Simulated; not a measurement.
# I(V) of Fe(100) / 2 layers LiF / Fe(100), part 3 of 3

Aim: the current through Fe(100) / 2 layers LiF / Fe(100) against voltage, with the density solved under bias.

unnamed code; plane-wave DFT, PBE+D3(BJ), PAW files, collinear spin; relaxation of a short slab with its lowest layers held; PAW set soft_1 (the session's first sound run).

So far. Step 2 (Relaxation of a short slab): One spacing between layers goes from 2.90 Å at the start to 2.24 Å. The largest force component on a free atom ends at 0.012 eV/Å, under the tolerance of 0.03, after 31 steps. Step 3 (The bias sweep): The biased cycles converged, and the potential of a lead differs from one period to the next by at most 46 meV, within some hundredths of an eV as wanted.

**5. The sweep with antiparallel moments**

The upper electrode's moments are turned round and all else is kept, so that majority electrons of one side must enter minority states of the other.

r

This step: plane-wave DFT, PBE, PAW files, collinear spin; density and current solved under bias between two reservoirs (Landauer), middle relaxed in a short slab, bulk layers laid on; PAW set soft_1.

The input, input.yaml:

```yaml
crystal:
  lattice:
    - [2.8665, 0.0, 0.0]
    - [0.0, 2.8665, 0.0]
    - [0.0, 0.0, 61.9573066642]
  atoms:
    - { symbol: Fe, position: [0.5, 0.5, 0.1129810248], spin: 3.0 }
    - { symbol: Fe, position: [0.0, 0.0, 0.1361138896], spin: 3.0 }
    - { symbol: Fe, position: [0.5, 0.5, 0.1592467544], spin: 3.0 }
    - { symbol: Fe, position: [0.0, 0.0, 0.1823796193], spin: 3.0 }
    - { symbol: Fe, position: [0.5, 0.5, 0.2055124841], spin: 3.0 }
    - { symbol: Fe, position: [0.0, 0.0, 0.2286453489], spin: 3.0 }
    - { symbol: Fe, position: [0.5, 0.5, 0.2517782137], spin: 3.0 }
    - { symbol: Fe, position: [0.0, 0.0, 0.2749110786], spin: 3.0 }
    - { symbol: Fe, position: [0.5, 0.5, 0.2980439434], spin: 3.0 }
    - { symbol: Fe, position: [0.0, 0.0, 0.3211768082], spin: 3.0 }
    - { symbol: Fe, position: [0.5, 0.5, 0.344309673], spin: 3.0 }
    - { symbol: Fe, position: [0.0, 0.0, 0.3674425379], spin: 3.0 }
    - { symbol: Fe, position: [0.5, 0.5, 0.3905754027], spin: 3.0 }
    - { symbol: Fe, position: [0.0, 0.0, 0.4137082675], spin: 3.0 }
    - { symbol: Fe, position: [0.5, 0.5, 0.4378886816], spin: 3.0 }
    - { symbol: Fe, position: [0.0, 0.0, 0.4591140928], spin: 3.0 }
    - { symbol: F, position: [0.0, 0.0, 0.4963060853] }
    - { symbol: Li, position: [0.5, 0.5, 0.4952544573] }
    - { symbol: F, position: [0.5, 0.5, 0.5278972661] }
    - { symbol: Li, position: [0.0, 0.0, 0.5288827712] }
    - { symbol: Fe, position: [0.5, 0.5, 0.5650102478], spin: -3.0 }
    - { symbol: Fe, position: [0.0, 0.0, 0.5862917325], spin: -3.0 }
    - { symbol: Fe, position: [0.5, 0.5, 0.6094245973], spin: -3.0 }
    - { symbol: Fe, position: [0.0, 0.0, 0.6325574621], spin: -3.0 }
    - { symbol: Fe, position: [0.5, 0.5, 0.655690327], spin: -3.0 }
    - { symbol: Fe, position: [0.0, 0.0, 0.6788231918], spin: -3.0 }
    - { symbol: Fe, position: [0.5, 0.5, 0.7019560566], spin: -3.0 }
    - { symbol: Fe, position: [0.0, 0.0, 0.7250889214], spin: -3.0 }
    - { symbol: Fe, position: [0.5, 0.5, 0.7482217863], spin: -3.0 }
    - { symbol: Fe, position: [0.0, 0.0, 0.7713546511], spin: -3.0 }
    - { symbol: Fe, position: [0.5, 0.5, 0.7944875159], spin: -3.0 }
    - { symbol: Fe, position: [0.0, 0.0, 0.8176203807], spin: -3.0 }
    - { symbol: Fe, position: [0.5, 0.5, 0.8407532456], spin: -3.0 }
    - { symbol: Fe, position: [0.0, 0.0, 0.8638861104], spin: -3.0 }
    - { symbol: Fe, position: [0.5, 0.5, 0.8870189752], spin: -3.0 }
magnetization:
  spin_polarized: true
kpoints:
  mp_grid: { grid: [7, 7, 1] }
hamiltonian:
  xc: pbe
  pseudopotentials: { kind: paw, paw: { folder: soft_1 } }
scf:
  occupations: { method: fermi_dirac, width: 0.1 }
  max_iter: 80
output:
  current_voltage:
    leads: [[5, 7], [28, 30]]
    bias: [0.25, 0.5, 1.0]
    kmesh: [18, 18]
    de: 0.036
    electrode_ends: [15, 20]
  write_potential: true
  write_density: true
  volumetric_format: npy
```

Started as:

```bash
> dft run input.yaml --threads 4 --pin off --max-ram 15360MiB --backend cpu --events-out ev --progress --plain --runs-dir out
```

Numbers of over 12 decimals in the logs are rounded to 6 here.

The log of the run:

```text
[...]
Crystal: 35 atoms, lattice volume = 509.092 Å³
Basis set: ecut = 420 eV, 9955 PW (Γ)
Bands: 366, of which v1, the nominal top of the filled ones, is band 258 counted from 1 (257 counted from 0)
Symmetry: 8 space group operations
[...]
k-points: 10 of 49
[...]
Starting moments: Σ|m| = 93 μB on 31 of 35 sites
[...]
SCF iter   1: F=—  HF=-140922.686321 eV  |F-HF|=—  |Δ(HF+E_count)|=         —  Δρ=6.93e-2 (↑6.93e-2 ↓6.84e-2)  dr2=1.11e2  dr2_m=1.21e1  M=2.329 μB ∫|m|=74.027 μB  β_m=0.30  ethr=3.10e-3  ⟨swp⟩=6.2  Hψ=29714  notcnv=0  defer=669
[...]
SCF iter  17: F=-140922.475101 eV  HF=-140922.475101 eV  |F-HF|=1.02e-8  |Δ(HF+E_count)|=   2.94e-9  Δρ=3.70e-7 (↑3.69e-7 ↓3.70e-7)  dr2=1.26e-8  dr2_m=2.98e-10  M=2.350 μB ∫|m|=77.169 μB  ethr=1.94e-11  ⟨swp⟩=12.2  Hψ=35436  notcnv=0
SCF 1 converged in 17 iterations: F = -140922.475101 eV  dr2 = 1.26e-8
[...]
bias +0 V, iteration  1: dr2 2.75e-1 eV, mean Fermi level 12.3231 eV
bias +0 V, iteration  2: dr2 1.46e-1 eV, mean Fermi level 12.3255 eV
bias +0 V, iteration  3: dr2 3.29e-3 eV, mean Fermi level 12.3216 eV
bias +0 V, iteration  4: dr2 5.80e-4 eV, mean Fermi level 12.3260 eV
bias +0 V, iteration  5: dr2 1.04e-3 eV, mean Fermi level 12.3251 eV
bias +0 V, iteration  6: dr2 6.85e-4 eV, mean Fermi level 12.3259 eV
bias +0 V, iteration  7: dr2 4.18e-4 eV, mean Fermi level 12.3247 eV
bias +0 V, iteration  8: dr2 6.85e-5 eV, mean Fermi level 12.3262 eV
bias +0 V, iteration  9: dr2 1.37e-4 eV, mean Fermi level 12.3258 eV
bias +0 V, iteration 10: dr2 5.49e-5 eV, mean Fermi level 12.3258 eV
bias +0 V, iteration 11: dr2 1.72e-5 eV, mean Fermi level 12.3258 eV
bias +0 V, iteration 12: dr2 4.10e-6 eV, mean Fermi level 12.3258 eV
bias +0 V, iteration 13: dr2 4.07e-7 eV, mean Fermi level 12.3257 eV
bias +0 V, iteration 14: dr2 5.75e-7 eV, mean Fermi level 12.3258 eV
bias +0 V, iteration 15: dr2 8.47e-7 eV, mean Fermi level 12.3257 eV
bias +0 V, iteration 16: dr2 1.52e-7 eV, mean Fermi level 12.3257 eV
bias +0 V, iteration 17: dr2 6.36e-8 eV, mean Fermi level 12.3258 eV
bias +0.25 V, iteration  1: dr2 3.32e2 eV, mean Fermi level 12.3278 eV
bias +0.25 V, iteration  2: dr2 5.93e1 eV, mean Fermi level 12.3196 eV
bias +0.25 V, iteration  3: dr2 2.67e-1 eV, mean Fermi level 12.3219 eV
bias +0.25 V, iteration  4: dr2 6.61e-1 eV, mean Fermi level 12.3262 eV
bias +0.25 V, iteration  5: dr2 2.37e-1 eV, mean Fermi level 12.3145 eV
bias +0.25 V, iteration  6: dr2 1.48e-1 eV, mean Fermi level 12.3263 eV
bias +0.25 V, iteration  7: dr2 3.05e-1 eV, mean Fermi level 12.3164 eV
bias +0.25 V, iteration  8: dr2 9.28e-2 eV, mean Fermi level 12.3220 eV
bias +0.25 V, iteration  9: dr2 1.05e-2 eV, mean Fermi level 12.3222 eV
bias +0.25 V, iteration 10: dr2 3.94e-3 eV, mean Fermi level 12.3235 eV
bias +0.25 V, iteration 11: dr2 6.21e-4 eV, mean Fermi level 12.3229 eV
bias +0.25 V, iteration 12: dr2 1.37e-3 eV, mean Fermi level 12.3230 eV
bias +0.25 V, iteration 13: dr2 8.87e-4 eV, mean Fermi level 12.3224 eV
bias +0.25 V, iteration 14: dr2 1.64e-3 eV, mean Fermi level 12.3232 eV
bias +0.25 V, iteration 15: dr2 3.29e-4 eV, mean Fermi level 12.3230 eV
bias +0.25 V, iteration 16: dr2 6.32e-4 eV, mean Fermi level 12.3229 eV
bias +0.25 V, iteration 17: dr2 7.19e-4 eV, mean Fermi level 12.3229 eV
bias +0.25 V, iteration 18: dr2 4.19e-5 eV, mean Fermi level 12.3230 eV
bias +0.25 V, iteration 19: dr2 1.41e-5 eV, mean Fermi level 12.3230 eV
bias +0.25 V, iteration 20: dr2 2.10e-6 eV, mean Fermi level 12.3230 eV
bias +0.25 V, iteration 21: dr2 5.93e-7 eV, mean Fermi level 12.3230 eV
bias +0.25 V, iteration 22: dr2 2.72e-7 eV, mean Fermi level 12.3230 eV
bias +0.25 V, iteration 23: dr2 2.23e-7 eV, mean Fermi level 12.3230 eV
[...]
bias +0.5 V, iteration  8: dr2 2.33e-7 eV, mean Fermi level 12.3200 eV
bias +0.5 V, iteration  9: dr2 2.70e-8 eV, mean Fermi level 12.3200 eV
bias +1 V, iteration  1: dr2 3.95e-5 eV, mean Fermi level 12.3141 eV
bias +1 V, iteration  2: dr2 9.22e-6 eV, mean Fermi level 12.3139 eV
bias +1 V, iteration  3: dr2 2.37e-5 eV, mean Fermi level 12.3138 eV
bias +1 V, iteration  4: dr2 4.99e-6 eV, mean Fermi level 12.3137 eV
bias +1 V, iteration  5: dr2 6.91e-6 eV, mean Fermi level 12.3136 eV
bias +1 V, iteration  6: dr2 8.25e-7 eV, mean Fermi level 12.3136 eV
bias +1 V, iteration  7: dr2 4.20e-7 eV, mean Fermi level 12.3136 eV
bias +1 V, iteration  8: dr2 2.04e-7 eV, mean Fermi level 12.3136 eV
bias +1 V, iteration  9: dr2 1.84e-7 eV, mean Fermi level 12.3136 eV
bias +1 V, iteration 10: dr2 3.80e-8 eV, mean Fermi level 12.3136 eV
transmission: 396 of 3960 steps passed
transmission: 792 of 3960 steps passed
[...]
transmission: 4400 of 4400 steps passed
[...]
SCF converged after 17 iterations
Magnetization: 2.3501 μB (259.1750 up, 256.8250 down)
Absolute magnetization: 77.1721 μB (∫|ρ↑−ρ↓|, with the PAW one-centre terms)
[...]
Per-site moments (μB) at R_I (Å): [(2.983634, 1.024016), (2.415114, 1.024016), (2.413820, 1.024016), (2.291736, 1.024016), (2.298299, 1.024016), (2.274318, 1.024016), (2.280353, 1.024016), (2.269295, 1.024016), (2.275279, 1.024016), (2.273908, 1.024016), (2.277882, 1.024016), (2.294514, 1.024016), (2.299501, 1.024016), (2.490109, 1.024016), (2.363053, 0.996665), (2.843411, 0.950530), (0.024424, 0.832575), (-0.0026893 [...]
Free energy (F): -140922.475101 eV
[...]
Internal energy: -140921.394656 eV  (E = F + TS)
E sigma→0 (E₀):  -140921.934879 eV
Entropy (-TS):   -1.080444 eV (-30.870 meV/atom)
Fermi energy:    12.319527 eV
[...]
--- Band table (eV; the first three rows and the last of 20) ---
  k-point 0 ↑: bands = [... 254 lower, 12.1945, 12.1945, 12.2441, 12.2779, 12.2980, 12.3130, 12.3130, 12.3450, ... 104 higher]
  k-point 1 ↑: bands = [... 254 lower, 12.1624, 12.1816, 12.2294, 12.2957, 12.2985, 12.3248, 12.3994, 12.4024, ... 104 higher]
  k-point 2 ↑: bands = [... 254 lower, 12.0903, 12.1263, 12.2122, 12.2506, 12.2712, 12.2948, 12.3004, 12.4181, ... 104 higher]
  k-point 9 ↓: bands = [... 254 lower, 12.3517, 12.3938, 13.2289, 13.3384, 13.3910, 13.4730, 13.4917, 13.7386, ... 104 higher]
--- Current–voltage curve ---
[...]
electrodes : end at 28.45 and 35.01 Å
  density    : 388 bands, filled at a thermal energy of 1.000e-1 eV; current at 300 K
[...]
At 0 V the conductance is 2.2766e-7 S, 2.7707e12 S/m².
```

Wall time 81 min (4 threads of Arm Neoverse V1, shared host); peak memory 6 GiB.

Numbers from this step:

```
free energy                               : -140922.4751 eV
energy at zero smearing                   : -140921.9349 eV
total moment                              : 2.350 μB
conductance at 0 V                        : 2.77e12 S/m²
conductance at 0 V per cell               : 0.002938 G₀
current at 0.25 V                         : 3.74e-8 A
voltage drop at 0.25 V                    : 0.2496 V
current at 0.5 V                          : 6.79e-8 A
voltage drop at 0.5 V                     : 0.4991 V
current at 1 V                            : 1.69e-7 A
voltage drop at 1 V                       : 0.9981 V
I/V at the lowest positive bias, per cell : 0.001932 G₀
```

Cell area 8.217 Å². The current through one cell by bias:

```csv
bias (V),I (nA),current ampere up (nA),current_ampere down (nA)
0.000,0,0,0
0.250,37.4,20.1,17.3
0.500,67.9,27.2,40.7
1.000,169,45.2,124
```

Curves for up to five of the biases; the window between the two Fermi levels is ±V/2. Transmission per spin, zone mean, spin up against energy, zero at the mean Fermi level; read off at these points:

```csv
energy (eV),0 V,0.25 V,0.5 V,1 V
-0.792,-,-,-,0.00372
-0.720,-,-,-,0.00394
-0.648,-,-,-,0.00538
-0.612,-,-,-,0.00439
-0.540,-,-,0.00127,0.00352
-0.468,-,-,0.00129,0.00301
-0.396,-,0.00158,0.00146,0.00480
-0.360,-,0.00156,0.00112,9.5e-4
-0.288,0.00245,0.00145,0.00135,3.0e-4
-0.216,0.00194,0.00111,0.00157,3.5e-4
-0.144,0.00158,0.00277,9.5e-4,3.8e-4
-0.108,0.00133,0.0118,3.3e-4,4.0e-4
-0.036,0.00139,0.00277,4.0e-4,5.7e-4
0.000,0.00307,0.00585,2.5e-4,7.2e-4
0.036,0.00141,3.2e-4,2.6e-4,3.3e-4
0.072,0.00396,2.8e-4,2.8e-4,5.1e-4
0.108,6.3e-4,2.5e-4,2.8e-4,6.3e-4
0.144,4.8e-4,2.4e-4,2.8e-4,7.2e-4
0.216,4.0e-4,2.6e-4,4.2e-4,0.00103
0.288,3.5e-4,3.1e-4,2.9e-4,0.00101
0.360,-,5.2e-4,5.9e-4,0.00118
0.396,-,6.2e-4,6.4e-4,0.00126
0.468,-,-,9.5e-4,0.00149
0.540,-,-,1.0e-3,0.00172
0.612,-,-,-,0.00234
0.648,-,-,-,0.00265
0.720,-,-,-,0.00377
0.792,-,-,-,0.00594
```

Curves for up to five of the biases; the window between the two Fermi levels is ±V/2. Table of transmission per spin, zone mean, spin down by energy, zero at the mean Fermi level; read off at these points:

```csv
energy (eV),0 V,0.25 V,0.5 V,1 V
-0.792,-,-,-,0.00266
-0.720,-,-,-,0.00213
-0.648,-,-,-,0.00188
-0.540,-,-,0.00398,0.00154
-0.468,-,-,0.00519,0.00239
-0.396,-,0.00431,0.00647,0.00192
-0.324,-,0.00329,0.00398,0.00336
-0.252,0.00214,0.00221,0.00400,0.00466
-0.144,0.00189,0.00157,0.00195,0.00692
-0.072,0.00133,0.00159,0.00179,0.00426
0.000,0.00353,0.00131,0.00178,0.00436
0.072,0.00962,0.00155,0.00183,0.00268
0.144,0.00342,0.00370,0.00146,0.00259
0.252,3.2e-4,9.7e-4,0.00403,0.00209
0.324,-,4.3e-4,0.00410,0.00206
0.396,-,3.0e-4,5.5e-4,0.00152
0.468,-,-,4.0e-4,0.00195
0.540,-,-,3.0e-4,0.00212
0.648,-,-,-,4.0e-4
0.720,-,-,-,3.0e-4
0.792,-,-,-,2.5e-4
```

Open channels of the leads at 0 V, zone mean against energy, zero at the Fermi level:

```csv
energy (eV),channels left up,channels_left down,channels right up,channels_right down
-0.288,2.19,1.19,1.23,2.19
-0.252,2.20,1.13,1.14,2.20
-0.216,2.17,1.12,1.10,2.17
-0.180,2.20,1.04,1.06,2.20
-0.144,2.18,1.03,1.03,2.18
-0.108,2.10,0.994,0.981,2.10
-0.072,2.07,0.969,0.981,2.06
-0.036,2.07,0.858,0.870,2.06
0.000,1.93,0.883,0.870,1.93
0.036,1.91,0.870,0.870,1.91
0.072,1.76,0.815,0.815,1.76
0.108,1.54,0.796,0.821,1.54
0.144,1.44,0.846,0.821,1.44
0.180,1.23,0.883,0.883,1.23
0.216,1.21,0.907,0.907,1.21
0.252,1.13,0.858,0.858,1.13
0.288,1.10,0.895,0.895,1.10
```

Hartree potential energy less that at 0 V, planar mean against z:

```csv
z (Å),0.25 V (eV),0.5 V (eV),1 V (eV)
0,-0.00407,-0.00717,-0.0117
2,0.0439,0.0887,0.179
4,0.0913,0.183,0.367
6,0.123,0.246,0.492
8,0.122,0.244,0.488
10,0.122,0.244,0.488
12,0.122,0.244,0.488
14,0.122,0.244,0.487
16,0.122,0.243,0.486
18,0.122,0.243,0.486
20,0.122,0.244,0.487
22,0.122,0.244,0.487
24,0.122,0.244,0.487
26,0.122,0.243,0.486
28,0.123,0.245,0.489
30,0.0842,0.168,0.337
32,-0.0212,-0.0421,-0.0838
34,-0.117,-0.233,-0.466
36,-0.128,-0.255,-0.511
38,-0.128,-0.255,-0.511
40,-0.128,-0.256,-0.512
42,-0.128,-0.256,-0.512
44,-0.128,-0.256,-0.512
46,-0.128,-0.256,-0.511
48,-0.128,-0.256,-0.512
50,-0.128,-0.256,-0.512
52,-0.128,-0.256,-0.512
54,-0.128,-0.256,-0.512
56,-0.129,-0.257,-0.515
58,-0.0977,-0.195,-0.387
60,-0.0508,-0.101,-0.198
```

The conductance at 0 V is 2.8e12 S/m², 55 % under the 6.2e12 S/m² of the last finished run.

**6. Differences of the sweep**

This step: plane-wave DFT, PBE, PAW files, collinear spin; density and current solved under bias between two reservoirs (Landauer), differences of the sweep; PAW set soft_1.

Table of dI/dV by differences by bias:

```csv
bias (V),dI/dV by differences (G0 a cell)
0.125,0.00193
0.375,0.00157
0.750,0.00260
```

**7. Magnetoresistance at zero bias**

h

This step: plane-wave DFT, PBE, PAW files, collinear spin; density and current solved under bias between two reservoirs (Landauer), middle relaxed in a short slab, bulk layers laid on; (parallel - antiparallel) / antiparallel; PAW set soft_1.

This step gave:

- parallel: 6.23e12
- antiparallel: 2.77e12
- tunnel magnetoresistance: 124.7 %

The parallel state passes 2.25 times what the antiparallel one does.

**8. Magnetoresistance at 0.5 V**

This step gave:

```yaml
parallel: 9.44e-8
antiparallel: 6.79e-8
tunnel_magnetoresistance: 38.95 %
```

The parallel state passes 1.39 times what the antiparallel one does.

**9. Magnetoresistance at 1 V**

This step gave:

```yaml
parallel: 2.00e-7
antiparallel: 1.69e-7
tunnel_magnetoresistance: 18.38 %
```

The parallel state passes 1.18 times what the antiparallel one does.

**10. Outcome**

- conductance at 0 V, parallel moments: 6.2e12 S/m²
- current density at 0.25 V, parallel moments: 4.97e11 A/m²
- current density at 0.5 V, parallel moments: 1.15e12 A/m²
- current density at 1 V, parallel moments: 2.43e12 A/m²
- voltage drop at 1 V, parallel moments: 0.998 V
- tunnel magnetoresistance (at zero bias): 125 %
- tunnel magnetoresistance (of the current at 0.5 V): 39.0 %
- tunnel magnetoresistance (of the current at 1 V): 18.4 %

With parallel moments the junction passes 2.4e12 A/m² at 1 V and has a conductance of 6.2e12 S/m² at 0 V; the magnetoresistance at zero bias is 125 %. With 0.0066 G0 per surface cell the junction is in the tunnelling regime. 99.8 % of the bias falls between the cuts in the two leads at 1 V, the rest at the reservoirs. I/V changes by a factor of 1.2 from 0.25 to 1 V: the curve is superlinear. The conductance at 0 V is 3.1 times I/V at 0.25 V: the 0 V transmission averaged over ±0.125 eV is 0.0064; the step from there to 0.0021 is the change of the transmission under bias. On every other k-point the current of the parallel run differs by up to 20 % (at 0.5 V), so the mesh isn't converged. On every other k-point the current of the antiparallel run differs by up to 8.4 % (at 0.5 V), a sign, though no proof, that the mesh serves. There the estimate for unresolved edges and levels reaches 0.24 times the current. The magnetoresistance goes from 125 % at zero bias to 18 % at the largest bias. Spin flips, magnons and disorder, which lower it in experiments, are absent. A semilocal functional makes the barrier's gap too small, which is expected to leave the current too high. One magnetic start was tried for each arrangement, and the two spins conduct in parallel without mixing. The LiF is strained by 0.69 % in plane.

[Logs are printed without paths, hosts, clocks, repeated set-up lines and the standing remarks that a program may print on its own settings, such as how far it seeks lower states.]

[Hosts, paths, dates, database ids (printed as entryN), source tags and the programs' standing remarks are cut or masked in the printed files.]
